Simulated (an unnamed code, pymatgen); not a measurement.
# B2MoRu2N2: calculated diffraction lines

Space group Immm (no. 71), a = 2.5798 Å, b = 3.6860 Å, c = 14.0585 Å.

```csv
site,atom,x,y,z
4i,Ru,0,0,0.8002
2b,Mo,1/2,0,0
4j,N,1/2,0,0.5893
4i,B,0,0,0.6452
```

The structure is made up (other elements in a known structure type) and was relaxed with DFT (PBEsol) in that symmetry; it need not be stable.

Predict the lines for Cu Kα1 X-rays, λ = 1.54056 Å, 10° to 65° (lines of intensity 2 or more), with no thermal factor.

```csv
2θ (°),d (Å),I,hkl
12.582,7.0293,28.7,002
24.953,3.5655,50.1,011
25.320,3.5146,24.5,004
30.838,2.8972,4.7,013
38.385,2.3431,11.0,006
39.856,2.2600,58.2,103
40.310,2.2356,95.5,015
42.747,2.1136,7.2,110
44.737,2.0240,100.0,112
47.810,1.9009,4.2,105
49.410,1.8430,27.9,020
56.318,1.6322,5.8,024
58.164,1.5847,24.7,107
64.247,1.4486,4.9,026
64.765,1.4382,5.1,019
```

The strongest lines are 112 at 44.74°, 015 at 40.31° and 103 at 39.86°. These are simulated lines (pymatgen; kinematic powder X-ray diffraction, neutral independent atoms without anomalous dispersion, Lorentz-polarisation factor of an unpolarised beam without monochromator).

Intensity goes as |F|² × multiplicity × Lorentz-polarisation factor, with F = Σ f exp(−B s²) × Σ exp 2πi(hx + ky + lz) over the elements, s = sin θ/λ (f in electrons):

| hkl | s (Å⁻¹) | Ru: f·T × phase sum | Mo: f·T × phase sum | N: f·T × phase sum | B: f·T × phase sum | abs F | m | LP | I |
| --- | --- | --- | --- | --- | --- | --- | --- | --- | --- |
| 112 | 0.247 | 32.59 × (-3.23) | 30.77 × (-2.00) | 3.87 × (-1.74) | 2.28 × (-1.00) | 175.8 | 8 | 11.2 | 100.0 |
| 015 | 0.224 | 33.74 × (4.00) | 31.96 × (2.00) | 4.20 × (3.77) | 2.47 × (0.60) | 216.2 | 4 | 14.2 | 95.5 |
| 004 | 0.142 | 38.29 × (1.22) | 36.35 × (2.00) | 5.51 × (-2.49) | 3.43 × (-3.50) | 93.6 | 2 | 38.8 | 24.5 |

For 112, |F| is 81 % of what all atoms in phase would give; for 004 it is 36 %.

Predict the lines for neutrons of λ = 2.0775 Å (absorption by B left out), 10° to 120° (lines of intensity 1 or more), with no thermal factor.

| 2θ (°) | d (Å) | I | hkl |
| --- | --- | --- | --- |
| 33.876 | 3.5655 | 16.8 | 011 |
| 34.381 | 3.5146 | 6.3 | 004 |
| 42.021 | 2.8972 | 4.6 | 013 |
| 48.331 | 2.5374 | 3.5 | 101 |
| 54.727 | 2.2600 | 6.3 | 103 |
| 55.375 | 2.2356 | 90.1 | 015 |
| 61.755 | 2.0240 | 79.1 | 112 |
| 66.248 | 1.9009 | 3.3 | 105 |
| 68.612 | 1.8430 | 51.4 | 020 |
| 79.049 | 1.6322 | 3.4 | 024 |
| 81.910 | 1.5847 | 57.9 | 107 |
| 82.886 | 1.5694 | 35.5 | 116 |
| 88.309 | 1.4912 | 3.0 | 121 |
| 92.479 | 1.4382 | 2.1 | 019 |
| 93.316 | 1.4283 | 6.5 | 123 |
| 95.271 | 1.4059 | 9.3 | 0 0 10 |
| 100.479 | 1.3513 | 4.0 | 118 |
| 102.044 | 1.3362 | 1.5 | 109 |
| 103.447 | 1.3232 | 4.3 | 125 |
| 107.279 | 1.2899 | 35.0 | 200 |
| 116.129 | 1.2240 | 3.6 | 031 |
| 117.825 | 1.2130 | 7.2 | 211 |
| 118.146 | 1.2109 | 2.8 | 204 |
| 119.643 | 1.2016 | 100.0 | 127 |

The strongest lines are 127 at 119.64°, 015 at 55.38° and 112 at 61.76°. Calculated with pymatgen: kinematic powder neutron diffraction, constant wavelength, bound coherent scattering lengths of natural elements, Lorentz factor 1/(sin² θ cos θ), nuclear scattering alone.

Scattering powers: Ru Z = 44, b = 7.03 fm, Mo Z = 42, b = 6.715 fm, N Z = 7, b = 9.36 fm and B Z = 5, b = 5.3 fm.

Natural B absorbs thermal neutrons strongly, which the calculation leaves out; a real measurement needs a thin or isotope-enriched sample.

What the underlying runs cost (B2MoRu2N2), all on 4 threads of Arm Neoverse V1, shared host:

| program | run | level | atoms | k-mesh | cutoff | wall time |
| --- | --- | --- | --- | --- | --- | --- |
| pymatgen | X-ray powder pattern | – | – | – | – | 1.5 s |
| pymatgen | neutron powder pattern | – | – | – | – | 1.3 s |
| unnamed code | cell relaxation | PBEsol | 7 | 12×12×12 | 420 eV | 2.2 min |

[Logs are printed without paths, hosts, clocks, repeated set-up lines and the standing remarks that a program may print on its own settings, such as how far it seeks lower states.]

[A formula made up here can match a known compound.]
